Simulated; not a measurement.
## ScAu2 (I4/mmm): electron–phonon coupling and resistivity

How good a conductor is ScAu2 (I4/mmm) when only phonons scatter, and how much computing does the answer need? The first relaxation steps of the session are not shown, so no cell shown is the starting entry, unless a step says so.

Calculated with an electronic-structure code; DFT PBEsol, scalar-relativistic, plane waves, PAW; PAW set soft_1.

## 1. The cell after earlier relaxation steps

It takes space group I4/mmm (No. 139, tetragonal). The conventional cell has a = 3.508 Å, b = 3.508 Å, c = 8.693 Å, α = 90.00°, β = 90.00°, γ = 90.00°. Nearest to Sc lie 10 Au at 2.86 to 2.92 Å. Au has 5 Au at 2.84 to 2.90 Å and 5 Sc at 2.86 to 2.92 Å nearest. Farther neighbours are not listed.

Coordinates:

```cif
data_structure
_symmetry_space_group_name_H-M 'I4/mmm'
_symmetry_Int_Tables_number 139
_cell_length_a 3.5082
_cell_length_b 3.5082
_cell_length_c 8.6928
_cell_angle_alpha 90.000
_cell_angle_beta 90.000
_cell_angle_gamma 90.000
_cell_volume 106.98
loop_
_atom_site_label
_atom_site_type_symbol
_atom_site_symmetry_multiplicity
_atom_site_Wyckoff_symbol
_atom_site_fract_x
_atom_site_fract_y
_atom_site_fract_z
_atom_site_occupancy
Sc1 Sc 2 a 0.00000 0.00000 0.00000 1
Au1 Au 4 e 0.50000 0.50000 0.16363 1
```

## 2. Relaxing tightly for phonons

Residual forces and stress shift phonon frequencies, so the cell is relaxed again, with tight thresholds and the mesh and smearing of this input. Earlier relaxation steps are not shown.

File input.yaml:

```yaml
crystal:
  lattice:
    - [-1.7540847242, 1.7540847242, 4.3463936406]
    - [1.7540847242, -1.7540847242, 4.3463936406]
    - [1.7540847242, 1.7540847242, -4.3463936406]
  atoms:
    - { symbol: Sc, position: [0.0, 0.0, 0.0] }
    - { symbol: Au, position: [0.6636313723, 0.6636313723, 0.0] }
    - { symbol: Au, position: [0.3363686277, 0.3363686277, 0.0] }
kpoints:
  mp_grid: { grid: [12, 12, 12] }
hamiltonian:
  xc: pbesol
  pseudopotentials: { kind: paw, paw: { folder: soft_1 }, xc_functional: pbe }
scf:
  occupations: { method: methfessel_paxton, width: 0.2 }
output:
  forces: true
  stress: true
  eigenvalues: true
relax:
  adjacent_minimum: "off"
  f_tol: 0.001
  max_steps: 60
  cell: { stress_tol: 0.01 }
```

Command:

```bash
dft run input.yaml --threads 4 --pin off --max-ram 12288MiB --backend cpu --events-out ev --progress --plain --runs-dir out
```

Numbers of over 12 decimals in the logs are rounded to 6 here.

What it wrote:

```text
[the first part of the log is left out]
  E_paw        = -20144.905106  (= ΣΔE_a)
  E_vpaw       = -965.343975  (= ΣTr[D̂ρ^β])
  E_aug_tail   = 0.003277  (compensation charges beyond the density's cutoff)
  E_ewald      = -6539.935036
  E_core_change = 0.748079  (= ΣΔE_core)
  E_smearing   = -0.000191  (= −TS)
  E_closure    = 0.000000  (closes the sum)
  Σ components = -28131.623412   (vs F -28131.623412, Δ=0.00e0)
--- Forces (eV/Å), atoms counted from 1 ---
  atom   1  Sc    -0.00000000     0.00000000    -0.00000000
  atom   2  Au     0.00000000    -0.00000000    -0.00022005
  atom   3  Au     0.00000000    -0.00000000     0.00022005
  max |Σ_I F_I| component: 4.86e-17 eV/Å
--- Stress (GPa, compression-positive) ---
       -0.000385       0.000000       0.000000
        0.000000      -0.000385       0.000000
        0.000000       0.000000      -0.000188
  P = ⅓ Tr σ = -0.0003 GPa (-0.003 kbar)
--- Band table (eV; the first three rows and the last of 163) ---
  k-point 0: bands = ["-88.5451", "-88.5354", "-39.9025", "-39.8393", "-39.8393", "-39.7906", "-39.7782", "-39.7782", "-31.8795", "-10.6011", "-10.5659", "-10.5659", "8.6788", "11.6440", "12.1690", "12.4041", "12.5168", "12.8931", "13.0811", "13.0811", "13.2302", "13.2302", "14.3846", "16.7565", "18.8033", "18.9384", "18.9384", "20.0670", "20.4588", "23.4860"]
  k-point 1: bands = ["-88.5449", "-88.5356", "-39.9023", "-39.8405", "-39.8384", "-39.7883", "-39.7826", "-39.7782", "-31.8782", "-10.5991", "-10.5740", "-10.5729", "8.8871", "11.7036", "12.2020", "12.2838", "12.5132", "12.7363", "13.0304", "13.0855", "13.1989", "13.4401", "14.3558", "16.8991", "18.6632", "18.8332", "18.8672", "20.4324", "20.7862", "23.5374"]
  k-point 2: bands = ["-88.5441", "-88.5362", "-39.9015", "-39.8437", "-39.8353", "-39.7949", "-39.7829", "-39.7782", "-31.8748", "-10.5950", "-10.5942", "-10.5918", "9.4603", "11.8716", "11.9390", "12.2581", "12.5708", "12.6203", "12.8707", "13.1101", "13.1367", "13.7344", "14.4163", "17.1947", "18.4810", "18.6276", "18.9607", "20.2164", "22.1232", "23.2595"]
  k-point 162: bands = ["-88.5426", "-88.5378", "-39.8597", "-39.8454", "-39.8454", "-39.8344", "-39.7721", "-39.7721", "-31.8777", "-10.6111", "-10.5645", "-10.5645", "10.2981", "11.1186", "11.1880", "11.8652", "12.4124", "12.4124", "12.6641", "13.5754", "13.9529", "13.9529", "14.0014", "14.9182", "18.6760", "20.0952", "20.0952", "20.2239", "20.5810", "22.3916"]
--- Relaxed structure (3 steps of the walk, 3 accepted, 1 SCFs on fresh bases) ---
  F+E_penalty+E_count = -28131.62341174 eV   max|allowed force component| = 2.201e-4 eV/Å   (the final SCF, on the basis selected at the relaxed cell)
  cell:  # Å, volume = 53.4896 Å³
    - [-1.753878, 1.753878, 4.347212]
    - [1.753878, -1.753878, 4.347212]
    - [1.753878, 1.753878, -4.347212]
  atoms:
    - { symbol: Sc, position: [0, 0, 0] }
    - { symbol: Au, position: [0.663605, 0.663605, 0] }
    - { symbol: Au, position: [0.336395, 0.336395, 0] }
```

Elapsed: 15 s, on 4 threads of Arm Neoverse V1, shared host; peak memory 0.52 GiB.

Little changed from the start: no atom moved by 0.005 Å and no cell edge by 0.1 %.

Numbers from this step:

* pressure: -3.19e-4 GPa
* volume per atom: 17.83 Å³/atom
* metallic on mesh: yes
* gap on the k-mesh: 0 eV

The largest force is now 2.2e-4 eV/Å and the largest stress component 3.8e-4 GPa, small enough for phonons.

## 3. Electron–phonon run: q 3×3×3, k 9×9×9, scattering 16×16×16

Phonons, couplings and the Boltzmann equation in one run.

File input.yaml:

```yaml
crystal:
  lattice:
    - [-1.7538782874, 1.7538782874, 4.3472120306]
    - [1.7538782874, -1.7538782874, 4.3472120306]
    - [1.7538782874, 1.7538782874, -4.3472120306]
  atoms:
    - { symbol: Sc, position: [0.0, 0.0, 0.0] }
    - { symbol: Au, position: [0.6636052289, 0.6636052289, 0.0] }
    - { symbol: Au, position: [0.3363947711, 0.3363947711, 0.0] }
kpoints:
  mp_grid: { grid: [9, 9, 9] }
hamiltonian:
  xc: pbesol
  pseudopotentials: { kind: paw, paw: { folder: soft_1 }, xc_functional: pbe }
scf:
  occupations: { method: methfessel_paxton, width: 0.2 }
output:
  eigenvalues: true
phonons:
  method: dfpt
  qmesh: [3, 3, 3]
  temperatures: { t_max: 1000, t_step: 50 }
  qpath:
    path:
      - [[0.0, 0.0, 0.0], [0.0, 0.0, 0.5], [0.25, 0.25, 0.25], [0.0, 0.5, 0.0], [0.0, 0.0, 0.0], [0.5, 0.5, -0.5], [0.29069277, 0.70930723, -0.29069277]]
      - [[-0.29069277, 0.29069277, 0.29069277], [0.0, 0.0, 0.0]]
      - [[0.0, 0.0, 0.5], [-0.08138554, 0.08138554, 0.5]]
      - [[0.5, 0.5, -0.08138554], [0.5, 0.5, -0.5]]
    npoints: 10
  electrical_resistivity:
    mesh: [16, 16, 16]
    temperatures: [20.0, 50.0, 77.0, 100.0, 150.0, 200.0, 300.0, 400.0, 600.0, 800.0]
```

What it wrote:

```text
[...]
Crystal: 3 atoms, lattice volume = 53.490 Å³
Basis set: ecut = 420 eV, 1055 PW (Γ), exchange–correlation on 72×72×72 points (8 copies of the dense FFT grid, shifted against one another)
Bands: 30, of which v1, the nominal top of the filled ones, is band 25 counted from 1 (24 counted from 0)
Symmetry: 16 space group operations
k-points: 75 of 729
[...]
SCF iter   1: F=—  HF=-28143.014786 eV  |F-HF|=—  |Δ(HF+E_count)|=         —  Δρ=3.53e-1  dr2=1.36e2  ethr=3.10e-3  ⟨swp⟩=4.9  Hψ=15695  notcnv=0  defer=7
automatic band count: the SCF goes on with 35 bands, as 30 were too few: they end inside the smearing window of the response
[...]
SCF iter   2: F=—  HF=-28137.073473 eV  |F-HF|=—  |Δ(HF+E_count)|=    5.94e0  S|Δr|=    0.00e0  Δρ=2.05e-1  dr2=4.92e1  ethr=3.10e-3  ⟨swp⟩=2.0  Hψ=4621  notcnv=0  defer=207
[...]
SCF iter  13: F=-28131.619958 eV  HF=-28131.619958 eV  |F-HF|=0.00e0  |Δ(HF+E_count)|=  2.91e-11  S|Δr|=    0.00e0  Δρ=6.70e-8  dr2=2.85e-12  ethr=1.00e-12  ⟨swp⟩=11.3  Hψ=13355  notcnv=0
SCF 1 converged in 13 iterations: F = -28131.619958 eV  dr2 = 2.85e-12
[...]
phonons: the bands overlap, so this run is a metal and interpolates without the dipole-dipole term. If the crystal is really an insulator or semiconductor, its LO-TO splitting is missing
NSCF: frozen V_eff on 75 k-points
[...]
DFPT response loops at q = (0, 0, 0) (fractional): preconditioner auto → Kerker (q_TF=auto, 2.689 Å⁻¹) (partly filled bands, converged f_vac=0.000); β = 1.00, the filter's whole step (`scf.mixing.beta` (0.50) is not read by the response loops under this deck's `scf.mixing.preconditioner`; to damp them name `kerker` or `kerker_dos`, under which they read `scf.mixing.beta`, and type it under 1.00, their step now; both keys bind the ground state too); Broyden in place of MSR1
[...]
Bands: 35, of which v1, the nominal top of the filled ones, is band 25 counted from 1 (24 counted from 0)
SCF iter   1: F=—  HF=-28143.014786 eV  |F-HF|=—  |Δ(HF+E_count)|=         —  Δρ=3.53e-1  dr2=1.36e2  ethr=3.10e-3  ⟨swp⟩=4.9  Hψ=8684  notcnv=0  defer=7
[...]
SCF iter  13: F=-28131.619958 eV  HF=-28131.619958 eV  |F-HF|=1.09e-11  |Δ(HF+E_count)|=  3.27e-11  S|Δr|=    0.00e0  Δρ=6.71e-8  dr2=2.88e-12  ethr=1.00e-12  ⟨swp⟩=3.0  Hψ=5453  notcnv=0
SCF 2 converged in 13 iterations: F = -28131.619958 eV  dr2 = 2.88e-12
[...]
SCF converged after 13 iterations
Stability not checked: this state was not tested for a lower state beside it, because cold or Methfessel-Paxton smearing, or corrected tetrahedra, fill the levels in a way that the test cannot read (fill_not_monotonic; see scf.lower_state_search)
Free energy (F): -28131.619958 eV
[...]
Internal energy: -28131.619039 eV  (E = F + TS)
E sigma→0 (E₀):  -28131.619728 eV
Entropy (-TS):   -0.000918 eV (-0.306 meV/atom)
Fermi energy:    17.605854 eV
[...]
--- Band table (eV; the first three rows and the last of 75) ---
  k-point 0: bands = [... 21 lower, 13.2302, 14.3842, 16.7567, 18.8027, 18.9383, 18.9383, 20.0671, 20.4584, ... 6 higher]
  k-point 1: bands = [... 21 lower, 13.5418, 14.3565, 16.9932, 18.5722, 18.8086, 18.8606, 20.3931, 21.1999, ... 6 higher]
  k-point 2: bands = [... 21 lower, 13.8856, 14.5298, 17.3364, 18.3476, 18.5019, 19.1373, 19.9061, 22.0923, ... 6 higher]
  k-point 74: bands = [... 21 lower, 14.0873, 14.0914, 14.8683, 18.6953, 19.9880, 20.1062, 20.1227, 20.1230, ... 6 higher]
--- Phonons (Γ-DFPT): 4 representative perturbations + reference (Σ response iterations 16) ---
  ASR residual: 3.964e-5 → 0.000e0 eV/Å²; symmetrization residual: 3.554e-7 eV/Å²
  ASR residual per site (eV/Å²): 3.96e-5 1.42e-5 1.42e-5
  Γ frequencies (cm⁻¹): 0.00 0.00 0.00 98.75 98.75 134.43 198.93 198.93 216.59
--- Phonons (arbitrary-q DFPT): 6 irreducible q on the 3×3×3 mesh ---
  q = [0.0000, 0.0000, 0.0000] (star 1, of the zone-centre solve; hermiticity 8.58e-8, symmetrization 2.42e-13): -0.00 0.00 0.00 98.75 98.75 134.43 198.93 198.93 216.59
  q = [0.0000, 0.0000, 0.3333] (star 4, 4 solved perturbations in 1260 linear systems a pass and spin channel, the states on 405 of 729 k-point pairs; hermiticity 5.07e-8, symmetrization 7.21e-13): 33.30 64.19 73.35 86.60 103.41 129.80 214.31 230.14 243.12
  q = [0.0000, 0.3333, 0.0000] (star 8, 6 solved perturbations on 405 of 729 k-point pairs; hermiticity 3.36e-8, symmetrization 7.17e-13): 58.75 68.17 77.95 88.08 97.62 120.45 198.10 222.28 252.72
[...]
sum rule: each row above includes the acoustic sum rule's correction from the zone centre's row sums; it moved no ω² by more than (0.49 cm⁻¹)²
  mesh force constants: q→R imaginary residual 0.00e0; ASR residual 3.964e-5 → 0.000e0 eV/Å²; symmetrization residual 1.776e-15 eV/Å²
  interpolated dispersion: 94 rows × 9 modes
  density of states and harmonic sums: on the 21×21×27 q-mesh, interpolated from the force constants of a 3×3×3 supercell (no non-analytic term)
  largest difference from the sums on the solved wave vectors: F 3.16e-2 eV, S 4.11e-5 and C_V 9.55e-6 eV/K
  zero-point energy: 0.073246 eV/cell   skipped modes (ω ≤ 0): 3   left out of the sums: 2.80e-5 of the cell's modes: C_V's classical limit lies that fraction below 3 k_B per atom; for a crystal, a wire or a layer, F and S can be off by more, and a phonons.interpolated_qmesh denser along its periods is the remedy for the sampling
--- Electrical resistivity: potentials and phonons of a 3×3×3 supercell ---
  scattering by harmonic phonons alone, with no dipole-dipole term; scattering by other electrons, impurities, surfaces and spin disorder is left out, and so is spin–orbit coupling
  the resistivity is that of a variational response, whose dependence on the energy is improved iteratively
  at the Fermi level of each mesh (of a tensor a third of its trace):
           mesh   spin    states/(eV spin)  plasma energy (eV)         λ      λ_tr    ħω_log (meV)
       16×16×16                     0.5190              4.4983    0.1601    0.1733          12.017
          8×8×8                     0.4874              4.2169    0.1486    0.1563          12.106
          4×4×4                     0.3774              3.1520    0.1382    0.1618          12.266
  resistivity on the deck's mesh, µΩ·cm:
     T (K)       trace/3  mesh converged            xx            yy            zz    lowest order   relaxation time
     20.00     6.5976e-2              no     5.1558e-2     5.1558e-2     9.4812e-2       1.0023e-1         7.1894e-2
     50.00     7.9128e-1              no     7.3603e-1     7.3603e-1     9.0178e-1       9.1156e-1         8.0429e-1
     77.00      1.7075e0              no      1.6173e0      1.6173e0      1.8880e0        1.8652e0          1.7111e0
    100.00      2.5552e0              no      2.4198e0      2.4198e0      2.8261e0        2.7287e0          2.5505e0
    150.00      4.4300e0              no      4.1738e0      4.1738e0      4.9423e0        4.6211e0          4.4102e0
    200.00      6.2635e0              no      5.8796e0      5.8796e0      7.0314e0        6.4798e0          6.2312e0
    300.00      9.8291e0              no      9.1848e0      9.1848e0      1.1118e1        1.0121e1          9.7732e0
    400.00      1.3349e1              no      1.2431e1      1.2431e1      1.5186e1        1.3734e1          1.3270e1
    600.00      2.0435e1              no      1.8902e1      1.8902e1      2.3501e1        2.1028e1          2.0303e1
    800.00      2.7652e1              no      2.5409e1      2.5409e1      3.2138e1        2.8469e1          2.7467e1
  mean free path at 20 K (of a tensor a third of its trace): 3354 nm by what each carries, 2637 by the Fermi surface alone
  Hall coefficient in a weak field at 20 K (a third of the trace): -1.116e-10 m³/C (as a tensor it moves by 9.7 % between the two finest meshes); by each state's relaxation time: -7.643e-11 m³/C; by a constant relaxation time: -1.661e-10 m³/C
[...]
the resistivity times a path that all electrons share, by the Fermi surface of the deck's mesh alone (a third of the trace): 1.625e-15 Ω·m²
  not converged in the mesh (λ; λ_tr; the resistivity at 20 K by 10.49 %; the resistivity at 50 K by 4.37 %; the resistivity at 77 K by 3.83 %; the resistivity at 100 K by 4.10 %; the resistivity at 150 K by 4.55 %; the resistivity at 200 K by 4.79 %; the resistivity at 300 K by 4.99 %; the resistivity at 400 K by 5.02 %; the resistivity at 600 K by 4.88 %; the resistivity at 800 K by 4.75 %): between neighbouring me [...]
  vibrations of 27 cells: unjudged by the run; compare a larger repeat
  the changes of the potential over all sites missed a rigid shift's by 0.00 % (the site terms' by 0.02 %)
  at the force constants' own smearing the fine mesh and the k-points of their solves give squared frequencies that differ by 3.1 % of the larger at the most, at (0.3333, 0.3333, -0.3333)
```

It took 25 min on 4 threads; peak memory 5.9 GiB.

Reading the cycles: dr2 is the Hartree energy of the density residual (eV), the measure of convergence; HF is the Harris–Foulkes estimate of the energy, which meets the free energy F at convergence.

This step gave:

| Quantity | Value |
| --- | --- |
| zero point energy | 0.07325 eV/cell |
| share of imaginary modes in the plain interpolation between solved wavevectors | 0 |
| highest frequency, solved or plainly interpolated | 266.8 cm⁻¹ |
| Debye temperature (second moment) | 277 K |
| resistivity at 300 K | 9.829 μΩ cm, mean of the axes |
| coupling constant λ | 0.1601 |
| density of states at the Fermi level | 0.519 states/eV a spin and cell |
| log mean phonon energy ħω_log | 12.02 meV |
| transport coupling constant λ_tr | 0.1805, 0.1805, 0.1589 (xx, yy, zz) |
| Drude plasma energy | 4.703, 4.703, 4.059 eV (xx, yy, zz) |
| resistivity times mean free path | 15.64, 15.64, 17.49 × 10⁻¹⁶ Ω m² (xx, yy, zz) |
| second-moment phonon energy ħω₂ | 17.33 meV, from the broadened α²F curve |

Solved on the 3×3×3 mesh alone; all other wavevectors are interpolated. The phonon branches at the labelled points (cm⁻¹):

| point | branch 1 | branch 2 | branch 3 | branch 4 | branch 5 | branch 6 | branch 7 | branch 8 | branch 9 |
| --- | --- | --- | --- | --- | --- | --- | --- | --- | --- |
| Γ | 0 | 0 | 0 | 99 | 99 | 134 | 199 | 199 | 217 |
| halfway | 30 | 60 | 75 | 85 | 102 | 129 | 215 | 223 | 235 |
| X | 35 | 63 | 78 | 92 | 105 | 124 | 217 | 236 | 246 |
| halfway | 39 | 58 | 81 | 95 | 103 | 121 | 217 | 238 | 245 |
| P | 49 | 49 | 84 | 100 | 100 | 118 | 218 | 242 | 242 |
| halfway | 59 | 60 | 83 | 89 | 103 | 118 | 220 | 221 | 254 |
| N | 70 | 70 | 78 | 82 | 110 | 114 | 197 | 223 | 267 |
| halfway | 48 | 57 | 75 | 92 | 92 | 125 | 199 | 221 | 237 |
| Γ | 0 | 0 | 0 | 99 | 99 | 134 | 199 | 199 | 217 |
| halfway | 41 | 41 | 72 | 94 | 94 | 125 | 199 | 199 | 230 |
| M | 68 | 68 | 83 | 83 | 97 | 120 | 200 | 200 | 242 |
| halfway | 59 | 68 | 80 | 84 | 100 | 124 | 198 | 225 | 235 |
| S | 60 | 73 | 83 | 84 | 94 | 127 | 196 | 225 | 261 |
| jump to S0 | 60 | 73 | 83 | 84 | 94 | 127 | 196 | 225 | 261 |
| halfway | 55 | 62 | 73 | 89 | 91 | 126 | 199 | 219 | 246 |
| Γ | 0 | 0 | 0 | 99 | 99 | 134 | 199 | 199 | 217 |
| jump to X | 35 | 63 | 78 | 92 | 105 | 124 | 217 | 236 | 246 |
| halfway | 39 | 63 | 79 | 92 | 104 | 123 | 218 | 237 | 246 |
| R | 49 | 63 | 79 | 92 | 102 | 122 | 220 | 237 | 244 |
| jump to G | 49 | 63 | 79 | 92 | 102 | 122 | 220 | 237 | 244 |
| halfway | 65 | 65 | 80 | 88 | 99 | 120 | 219 | 224 | 232 |
| M | 68 | 68 | 83 | 83 | 97 | 120 | 200 | 200 | 242 |

The phonon branches as a text plot (rows in cm⁻¹; labels by their first letter):

```
    261 |                *****                *****
    250 |       ****   **     **                   *   **
    239 |    **********         *      *******         ***** ****
    228 |   ****       **  ****       *     ****          ***
    217 |******************    *******     *    **********   *
    206 |***              *       **      *          **       ***
    195 |                  ****************************
    183 |
    172 |
    161 |
    150 |
    139 |                          **                 *
    128 |***********            ***  **    *********** **
    117 |           ************       ****              ********
    106 |  **********  *******                         **
     94 |**      ********     ******************   **************
     83 |  *********************        ***********    ***  *****
     72 |  * ****          **** *     *  ******* ***      ***  **
     61 |    ********   ***   ***       * ******* **   **********
     50 | * *        ***       ***   * *           **   *
     39 |  *   ******            **   *             ** *
     28 |** ***                  **  *               *
     17 |***                      ***                 *
      6 |*                         **
         Γ        X  P      N      Γ     M    S|S     ΓR|G      M
```

The Eliashberg function α²F has structure finer than the step of the table below, so its rows give means over 1 meV, whole bins alone (the curve runs from 0.13 to 33.2 meV). Peaks (meV: height): α²F 9.8: 0.119, 12.6: 0.150, 15.5: 0.037, 28.0: 0.245; α²F tr 9.8: 0.150, 12.4: 0.206, 15.0: 0.0515, 27.7: 0.237.

Eliashberg function α²F against phonon energy; means over each step:

| phonon energy (meV) | α²F | α²F tr |
| --- | --- | --- |
| 1 | 1.7e-4 | 5.1e-5 |
| 2 | 0.00137 | 8.6e-4 |
| 3 | 0.00333 | 0.00301 |
| 4 | 0.00825 | 0.00807 |
| 5 | 0.0186 | 0.0185 |
| 6 | 0.0254 | 0.0260 |
| 7 | 0.0391 | 0.0399 |
| 8 | 0.0503 | 0.0494 |
| 9 | 0.0459 | 0.0538 |
| 10 | 0.0759 | 0.0931 |
| 11 | 0.0674 | 0.0843 |
| 12 | 0.0923 | 0.127 |
| 13 | 0.0499 | 0.0665 |
| 14 | 0.00368 | 0.00534 |
| 15 | 0.0321 | 0.0418 |
| 16 | 0.0123 | 0.0115 |
| 17 | 3.2e-4 | 1.1e-4 |
| 18 | 0 | 0 |
| 19 | 0 | 0 |
| 20 | 0 | 0 |
| 21 | 0 | 0 |
| 22 | 0 | 0 |
| 23 | 0 | 0 |
| 24 | 0.00144 | 0.00110 |
| 25 | 0.0269 | 0.0223 |
| 26 | 0.0251 | 0.0228 |
| 27 | 0.0957 | 0.0896 |
| 28 | 0.187 | 0.178 |
| 29 | 0.102 | 0.0938 |
| 30 | 0.0894 | 0.0797 |
| 31 | 0.0722 | 0.0659 |
| 32 | 0.0363 | 0.0307 |

Resistivity, by row:

| T (K) | ρ_xx (μΩ cm) | ρ_yy | ρ_zz | ρ by Ziman's lowest order, mean | ρ by relaxation times, mean | within 2 % of the coarser mesh |
| --- | --- | --- | --- | --- | --- | --- |
| 20 | 0.05156 | 0.05156 | 0.09481 | 0.1002 | 0.07189 | no |
| 50 | 0.736 | 0.736 | 0.9018 | 0.9116 | 0.8043 | no |
| 77 | 1.617 | 1.617 | 1.888 | 1.865 | 1.711 | no |
| 100 | 2.42 | 2.42 | 2.826 | 2.729 | 2.551 | no |
| 150 | 4.174 | 4.174 | 4.942 | 4.621 | 4.41 | no |
| 200 | 5.88 | 5.88 | 7.031 | 6.48 | 6.231 | no |
| 300 | 9.185 | 9.185 | 11.12 | 10.12 | 9.773 | no |
| 400 | 12.43 | 12.43 | 15.19 | 13.73 | 13.27 | no |
| 600 | 18.9 | 18.9 | 23.5 | 21.03 | 20.3 | no |
| 800 | 25.41 | 25.41 | 32.14 | 28.47 | 27.47 | no |

[end of part 1 of 2]

[Logs are printed without paths, hosts, clocks, repeated set-up lines and the standing remarks that a program may print on its own settings, such as how far it seeks lower states.]

[Hosts, paths, dates, database ids (printed as entryN), source tags and the programs' standing remarks are cut or masked in the printed files.]
